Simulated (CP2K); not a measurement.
## Core excitations of acetylpyrazine

Wanted: line positions and strengths at the C K edge of acetylpyrazine.

Program: CP2K 2026.2. Level of theory: linear-response TDDFT with core-valence separation, all-electron GAPW. Results are calculated unless marked as measured.

This is a report of a sequence of runs, with most program output left out.

### 1. Set-up

Bond lengths: C1–C2 1.505 Å, C2–O3 1.229 Å, C2–C4 1.482 Å, C4–C5 1.388 Å, C5–N6 1.358 Å, N6–C7 1.353 Å, C7–C8 1.386 Å, C4–N9 1.360 Å, C8–N9 1.354 Å, C1–H10 1.093 Å, C1–H11 1.093 Å, C1–H12 1.094 Å, C5–H13 1.085 Å, C7–H14 1.084 Å. Angles: C1–C2–O3 122.1°, C1–C2–C4 117.5°, O3–C2–C4 120.5°, C2–C1–H10 110.2°, C2–C1–H11 110.2°, C2–C1–H12 109.2°, H10–C1–H11 110.7°, H10–C1–H12 108.3°, H11–C1–H12 108.3°, C2–C4–C5 120.0°, C2–C4–N9 117.8°, C5–C4–N9 122.3°, C4–C5–N6 122.3°, C4–C5–H13 121.9°.

### 2. Relaxing the start structure

The start structure is a rough guess, built from the bonding pattern.

run.inp

```
&GLOBAL
  PROJECT mol
  RUN_TYPE GEO_OPT
  PRINT_LEVEL LOW
  PREFERRED_DIAG_LIBRARY SCALAPACK
&END GLOBAL
&MOTION
  &GEO_OPT
    OPTIMIZER BFGS
    MAX_ITER 60
    MAX_FORCE 6.0E-4
    MAX_DR 6.0E-3
    RMS_DR 3.0E-3
  &END GEO_OPT
&END MOTION
&FORCE_EVAL
  &DFT
    BASIS_SET_FILE_NAME BASIS_MOLOPT_UZH
    POTENTIAL_FILE_NAME POTENTIAL_UZH
    CHARGE 0
    &MGRID
      CUTOFF 320
      REL_CUTOFF 40
    &END MGRID
    &SCF
      EPS_SCF 1.0E-6
      MAX_SCF 60
    &END SCF
    &XC
      &XC_FUNCTIONAL PBE
      &END XC_FUNCTIONAL
    &END XC
  &END DFT
  &SUBSYS
    &CELL
      ABC 14 14 14
      PERIODIC XYZ
    &END CELL
    &TOPOLOGY
      &CENTER_COORDINATES
      &END CENTER_COORDINATES
    &END TOPOLOGY
    &COORD
      C    -2.209200    1.080900   -0.438500
      C    -1.535400   -0.265000   -0.462200
      O    -2.133900   -1.289100   -0.785000
      C    -0.105000   -0.320000   -0.078400
      C     0.567500   -1.534100   -0.082000
      N     1.877600   -1.639200    0.261100
      C     2.480300   -0.478600    0.606100
      C     1.808300    0.733800    0.609700
      N     0.502700    0.845900    0.268900
      H    -2.190300    1.494200    0.573400
      H    -1.719800    1.760000   -1.141700
      H    -3.254000    0.966600   -0.742900
      H     0.076300   -2.460900   -0.360300
      H     3.526600   -0.549300    0.882200
      H     2.308400    1.654700    0.889500
    &END COORD
    &KIND C
      BASIS_SET TZV2P-MOLOPT-PBE-GTH-q4
      POTENTIAL GTH-PBE-q4
    &END KIND
    &KIND O
      BASIS_SET TZV2P-MOLOPT-PBE-GTH-q6
      POTENTIAL GTH-PBE-q6
    &END KIND
    &KIND N
      BASIS_SET TZV2P-MOLOPT-PBE-GTH-q5
      POTENTIAL GTH-PBE-q5
    &END KIND
    &KIND H
      BASIS_SET TZV2P-MOLOPT-PBE-GTH-q1
      POTENTIAL GTH-PBE-q1
    &END KIND
  &END SUBSYS
&END FORCE_EVAL
```

On the command line:

```
> OMP_NUM_THREADS=2 cp2k.psmp -i run.inp -o run.out
```

Elapsed: 10 min, on 2 threads of Intel Xeon 6975P-C (Granite Rapids), shared host; peak memory 1.6 GiB; 17 min of CPU time.

The optimisation converged. Bond lengths (Å): C1–C2 1.506, C2–O3 1.230, C2–C4 1.508, C4–C5 1.405, C4–N9 1.346, C5–N6 1.341, N6–C7 1.344, C7–C8 1.400, C8–N9 1.341, C–H 1.091 to 1.099.

### 3. C K edge, PBEh(45%), aug-cc-pVDZ

One atom of each bonding pattern is excited: C1 (bonded to C and 3 H), C2 (bonded to 2 C and O), C4 (bonded to 2 C and N), C5 (bonded to C, N and H), C7 (bonded to C, N and H) and C8 (bonded to C, N and H).

run.inp

```
&GLOBAL
  PROJECT mol
  RUN_TYPE ENERGY
  PRINT_LEVEL LOW
  PREFERRED_DIAG_LIBRARY SCALAPACK
&END GLOBAL
&FORCE_EVAL
  &DFT
    BASIS_SET_FILE_NAME EMSL_BASIS_SETS
    POTENTIAL_FILE_NAME POTENTIAL
    AUTO_BASIS RI_XAS MEDIUM
    CHARGE 0
    &MGRID
      CUTOFF 300
      REL_CUTOFF 50
      NGRIDS 5
    &END MGRID
    &QS
      METHOD GAPW
    &END QS
    &POISSON
      PERIODIC NONE
      PSOLVER WAVELET
    &END POISSON
    &SCF
      SCF_GUESS ATOMIC
      EPS_SCF 1.0E-07
      MAX_SCF 60
    &END SCF
    &XC
      &XC_FUNCTIONAL
        &HYB_GGA_XC_PBEH
          _BETA 0.45
        &END HYB_GGA_XC_PBEH
      &END XC_FUNCTIONAL
      &HF
        FRACTION 0.45
        &MEMORY
          MAX_MEMORY 4800
        &END MEMORY
      &END HF
    &END XC
    &XAS_TDP
      &DONOR_STATES
        DEFINE_EXCITED BY_INDEX
        ATOM_LIST 1 2 4 5 7 8
        STATE_TYPES 1s 1s 1s 1s 1s 1s
        N_SEARCH 9
        LOCALIZE
      &END DONOR_STATES
      TAMM_DANCOFF T
      N_EXCITED 30
      GRID C 150 200
      &KERNEL
        RI_REGION 3
        &XC_FUNCTIONAL
          &HYB_GGA_XC_PBEH
            _BETA 0.45
          &END HYB_GGA_XC_PBEH
        &END XC_FUNCTIONAL
        &EXACT_EXCHANGE
          FRACTION 0.45
        &END EXACT_EXCHANGE
      &END KERNEL
    &END XAS_TDP
    &LOCALIZE
    &END LOCALIZE
  &END DFT
  &SUBSYS
    &CELL
      ABC 15 15 15
      PERIODIC NONE
    &END CELL
    &TOPOLOGY
      &CENTER_COORDINATES
      &END CENTER_COORDINATES
    &END TOPOLOGY
    &COORD
      C    -2.231975    1.084041   -0.442042
      C    -1.554112   -0.260508   -0.469493
      O    -2.134477   -1.287755   -0.817911
      C    -0.103356   -0.323816   -0.061759
      C     0.590203   -1.545192   -0.093919
      N     1.888175   -1.639783    0.231285
      C     2.486045   -0.491824    0.593072
      C     1.796807    0.725526    0.640031
      N     0.499765    0.819548    0.314492
      H    -2.170053    1.527039    0.561736
      H    -1.708947    1.783436   -1.109719
      H    -3.274961    0.967645   -0.750282
      H     0.070561   -2.456491   -0.392430
      H     3.545572   -0.547798    0.852984
      H     2.300754    1.645930    0.943955
    &END COORD
    &KIND C
      BASIS_SET aug-cc-pVDZ
      POTENTIAL ALL
    &END KIND
    &KIND O
      BASIS_SET aug-cc-pVDZ
      POTENTIAL ALL
    &END KIND
    &KIND N
      BASIS_SET aug-cc-pVDZ
      POTENTIAL ALL
    &END KIND
    &KIND H
      BASIS_SET aug-cc-pVDZ
      POTENTIAL ALL
    &END KIND
  &END SUBSYS
&END FORCE_EVAL
```

Run time: 3.6 min. Hardware: 2 threads; peak memory 3.9 GiB; 6.3 min of CPU time.

261 basis functions. The leading line of an atom is its first one with 35 % of the strongest within 2.5 eV of its lowest line over the strength cut. The first lines with a strength over 0.0015, states within 0.01 eV together:

| atom | energy (eV) | states | strength, one atom |
| --- | --- | --- | --- |
| C1 (bonded to C and 3 H) | 284.05 | 1 | 0.0045 |
|  | 284.50 | 1 | 0.0143 |
|  | 284.88 | 1 | 0.0203 |
|  | 285.16 | 1 | 0.0070 |
|  | 285.38 | 1 | 0.0026 |
|  | 285.92 | 1 | 0.0045 |
|  | 286.21 | 1 | 0.0020 |
| C2 (bonded to 2 C and O) | 281.68 | 1 | 0.0622 |
|  | 285.58 | 1 | 0.0037 |
|  | 286.55 | 1 | 0.0089 |
|  | 288.27 | 1 | 0.0019 |
|  | 288.84 | 1 | 0.0043 |
|  | 289.33 | 1 | 0.0018 |
|  | 289.81 | 1 | 0.0072 |
| C4 (bonded to 2 C and N) | 281.40 | 1 | 0.0399 |
|  | 285.17 | 1 | 0.0178 |
|  | 287.48 | 1 | 0.0015 |
|  | 287.81 | 1 | 0.0034 |
|  | 287.98 | 1 | 0.0039 |
|  | 288.16 | 1 | 0.0025 |
|  | 288.42 | 1 | 0.0016 |
| C5 (bonded to C, N and H) | 281.30 | 1 | 0.0566 |
|  | 286.00 | 1 | 0.0067 |
|  | 286.68 | 1 | 0.0073 |
|  | 287.15 | 1 | 0.0023 |
|  | 287.31 | 1 | 0.0029 |
|  | 288.54 | 1 | 0.0084 |
|  | 288.64 | 1 | 0.0110 |
| C7 (bonded to C, N and H) | 281.35 | 1 | 0.0520 |
|  | 283.44 | 1 | 0.0022 |
|  | 285.58 | 1 | 0.0132 |
|  | 286.22 | 1 | 0.0073 |
|  | 286.69 | 1 | 0.0036 |
|  | 287.16 | 1 | 0.0023 |
|  | 287.71 | 1 | 0.0015 |
| C8 (bonded to C, N and H) | 281.65 | 1 | 0.0514 |
|  | 282.94 | 1 | 0.0031 |
|  | 285.48 | 1 | 0.0131 |
|  | 286.23 | 1 | 0.0058 |
|  | 286.61 | 1 | 0.0033 |
|  | 287.67 | 1 | 0.0021 |
|  | 288.15 | 1 | 0.0054 |

On this uncorrected scale the thresholds (GW2X ionisation energy less its shift, from the run below) lie at C1 286.1, C2 288.9, C4 287.8, C5 287.7, C7 287.8 and C8 287.7 eV; lines above them are discretised continuum.

Broadened with Gaussians of full width 0.5 eV, alike atoms added (oscillator strength per eV; rows of zeros left out):

| E (eV) | sum | C1 | C2 | C4 |
| --- | --- | --- | --- | --- |
| 280.75 | 0.006 | 0.000 | 0.000 | 0.001 |
| 281.00 | 0.079 | 0.000 | 0.001 | 0.012 |
| 281.25 | 0.280 | 0.000 | 0.014 | 0.058 |
| 281.50 | 0.366 | 0.000 | 0.080 | 0.068 |
| 281.75 | 0.245 | 0.000 | 0.111 | 0.020 |
| 282.00 | 0.067 | 0.000 | 0.039 | 0.001 |
| 282.25 | 0.005 | 0.000 | 0.003 | 0.000 |
| 282.50 | 0.001 | 0.000 | 0.000 | 0.000 |
| 282.75 | 0.004 | 0.000 | 0.000 | 0.000 |
| 283.00 | 0.006 | 0.000 | 0.000 | 0.000 |
| 283.25 | 0.006 | 0.001 | 0.000 | 0.001 |
| 283.50 | 0.006 | 0.001 | 0.000 | 0.001 |
| 283.75 | 0.005 | 0.003 | 0.000 | 0.000 |
| 284.00 | 0.010 | 0.010 | 0.000 | 0.000 |
| 284.25 | 0.019 | 0.019 | 0.000 | 0.000 |
| 284.50 | 0.036 | 0.035 | 0.000 | 0.000 |
| 284.75 | 0.052 | 0.047 | 0.000 | 0.005 |
| 285.00 | 0.073 | 0.046 | 0.000 | 0.025 |
| 285.25 | 0.079 | 0.026 | 0.002 | 0.031 |
| 285.50 | 0.076 | 0.011 | 0.006 | 0.010 |
| 285.75 | 0.052 | 0.009 | 0.005 | 0.001 |
| 286.00 | 0.046 | 0.011 | 0.002 | 0.001 |
| 286.25 | 0.059 | 0.015 | 0.006 | 0.002 |
| 286.50 | 0.081 | 0.031 | 0.016 | 0.001 |
| 286.75 | 0.075 | 0.031 | 0.011 | 0.002 |
| 287.00 | 0.056 | 0.026 | 0.002 | 0.005 |
| 287.25 | 0.075 | 0.048 | 0.001 | 0.005 |
| 287.50 | 0.083 | 0.053 | 0.000 | 0.008 |
| 287.75 | 0.077 | 0.038 | 0.000 | 0.014 |
| 288.00 | 0.064 | 0.018 | 0.002 | 0.016 |
| 288.25 | 0.070 | 0.010 | 0.005 | 0.012 |
| 288.50 | 0.091 | 0.010 | 0.007 | 0.018 |
| 288.75 | 0.092 | 0.006 | 0.010 | 0.035 |
| 289.00 | 0.071 | 0.002 | 0.009 | 0.037 |

### 4. GW2X correction, C K edge

Changed: GW2X switched on. The orbitals of the earlier run with this functional and basis are copied in, so most of the SCF is skipped.

run.inp: that of step 3 with these lines changed.

```diff
@@ -25,3 +25,3 @@
     &SCF
-      SCF_GUESS ATOMIC
+      SCF_GUESS RESTART
       EPS_SCF 1.0E-07
@@ -64,2 +64,4 @@
       &END KERNEL
+      &GW2X
+      &END GW2X
     &END XAS_TDP
```

It took 85 s on 2 threads; peak memory 4.3 GiB.

The closing ENERGY line (-414.483 Ha) differs from the SCF total energy (-416.562 Ha); it is printed after the GW2X step and isn't used here.

Against PBEh(45%) in aug-cc-pVDZ, the leading lines move by +6.41 eV (C1, to 290.91), +6.38 eV (C2, to 288.06), +5.33 eV (C4, to 286.73), +5.73 eV (C5, to 287.03), +5.67 eV (C7, to 287.02) and +5.67 eV (C8, to 287.32).

| atom | GW2X shift (eV) | core ionisation energy (eV) | leading line (eV) | term value (eV) |
| --- | --- | --- | --- | --- |
| C1 | 6.41 | 292.50 | 290.91 | 1.59 |
| C2 | 6.37 | 295.31 | 288.06 | 7.25 |
| C4 | 5.32 | 293.10 | 286.73 | 6.37 |
| C5 | 5.73 | 293.43 | 287.03 | 6.40 |
| C7 | 5.67 | 293.46 | 287.02 | 6.44 |
| C8 | 5.66 | 293.40 | 287.32 | 6.08 |

### 5. Another basis, C K edge

Changed: basis from aug-cc-pVDZ to pc-1.

run.inp: that of step 3 with these lines changed.

```diff
@@ -95,3 +95,3 @@
     &KIND C
-      BASIS_SET aug-cc-pVDZ
+      BASIS_SET pc-1
       POTENTIAL ALL
@@ -99,3 +99,3 @@
     &KIND O
-      BASIS_SET aug-cc-pVDZ
+      BASIS_SET pc-1
       POTENTIAL ALL
@@ -103,3 +103,3 @@
     &KIND N
-      BASIS_SET aug-cc-pVDZ
+      BASIS_SET pc-1
       POTENTIAL ALL
@@ -107,3 +107,3 @@
     &KIND H
-      BASIS_SET aug-cc-pVDZ
+      BASIS_SET pc-1
       POTENTIAL ALL
```

The job ended after 1.7 min (2 threads; peak memory 1.9 GiB; 2.7 min of CPU time).

Against PBEh(45%) in aug-cc-pVDZ, the leading lines move by -0.32 eV (C2, to 281.36), -0.35 eV (C4, to 281.05), -0.34 eV (C5, to 280.96), -0.35 eV (C7, to 281.00) and -0.33 eV (C8, to 281.32); the strength of C2's goes from 0.0622 to 0.0666. For C1 the rule picks another line of the list in the two runs, so no shift is given.

| atom | energy (eV) | states | strength, one atom |
| --- | --- | --- | --- |
| C1 (bonded to C and 3 H) | 284.26 | 1 | 0.0093 |
|  | 284.61 | 1 | 0.0119 |
|  | 285.20 | 1 | 0.0375 |
|  | 285.59 | 1 | 0.0348 |
| C2 (bonded to 2 C and O) | 281.36 | 1 | 0.0666 |
|  | 285.29 | 1 | 0.0044 |
|  | 286.15 | 1 | 0.0097 |
|  | 289.39 | 1 | 0.0173 |
| C4 (bonded to 2 C and N) | 281.05 | 1 | 0.0433 |
|  | 284.95 | 1 | 0.0181 |
|  | 287.55 | 1 | 0.0112 |
|  | 288.13 | 1 | 0.0112 |
| C5 (bonded to C, N and H) | 280.96 | 1 | 0.0605 |
|  | 286.71 | 1 | 0.0254 |
|  | 288.06 | 1 | 0.0035 |
|  | 288.49 | 1 | 0.0101 |
| C7 (bonded to C, N and H) | 281.00 | 1 | 0.0557 |
|  | 283.12 | 1 | 0.0020 |
|  | 286.01 | 1 | 0.0188 |
|  | 286.02 | 1 | 0.0139 |
| C8 (bonded to C, N and H) | 281.32 | 1 | 0.0555 |
|  | 282.63 | 1 | 0.0027 |
|  | 285.93 | 1 | 0.0253 |
|  | 286.09 | 1 | 0.0055 |

### 6. Full TDDFT, C K edge

Changed: the Tamm–Dancoff approximation dropped. The orbitals of the earlier run with this functional and basis are copied in, so most of the SCF is skipped.

run.inp: that of step 3 with these lines changed.

```diff
@@ -25,3 +25,3 @@
     &SCF
-      SCF_GUESS ATOMIC
+      SCF_GUESS RESTART
       EPS_SCF 1.0E-07
@@ -50,3 +50,3 @@
       &END DONOR_STATES
-      TAMM_DANCOFF T
+      TAMM_DANCOFF F
       N_EXCITED 30
```

Wall time 73 s (2 threads); peak memory 3.9 GiB.

Against PBEh(45%) in aug-cc-pVDZ, the leading lines stay where they were.

### 7. The C K edge level by level

| level | exact exchange (%) | C1 (eV) | C2 (eV) | C4 (eV) | C5 (eV) | C7 (eV) | C8 (eV) |
| --- | --- | --- | --- | --- | --- | --- | --- |
| PBEh(45%) | 45 | 284.50* | 281.68 | 281.40 | 281.30 | 281.35 | 281.65 |
| PBEh(45%) + GW2X | 45 | 290.91* | 288.06 | 286.73 | 287.03 | 287.02 | 287.32 |

Leading lines; a star marks one with a weaker line over the strength cut below it.

### 8. Results

| Item | Value |
| --- | --- |
| C 1s ionisation energy, PBEh(45%) + GW2X | C1 292.50, C2 295.31, C4 293.10, C5 293.43, C7 293.46 and C8 293.40 eV |
| C K edge, leading lines, PBEh(45%) + GW2X | C1 290.91 eV, C2 288.06 eV, C4 286.73 eV, C5 287.03 eV, C7 287.02 eV and C8 287.32 eV |

What this shows: At PBEh(45%) + GW2X the leading lines run from C4 (bonded to 2 C and N) to C1 (bonded to C and 3 H) over 4.18 eV. Not shown: BHandHLYP + GW2X at the C K edge and BHandHLYP at the C K edge, which gave a spurious low root or one that runs against the share of exact exchange. Lines are vertical, at one geometry, with no vibrational structure. GW2X ionisation energies and lines can be off by 1 to 2 eV either way, and a good line position may hide errors that cancel. These values hold no scalar relativity, about 0.1 eV for C 1s. Rydberg lines, and the discretised continuum above threshold, depend on the basis and the box.

[Logs are printed without paths, hosts, clocks, repeated set-up lines and the standing remarks that a program may print on its own settings, such as how far it seeks lower states.]

[Hosts, paths, dates, database ids (printed as entryN), source tags and the programs' standing remarks are cut or masked in the printed files.]
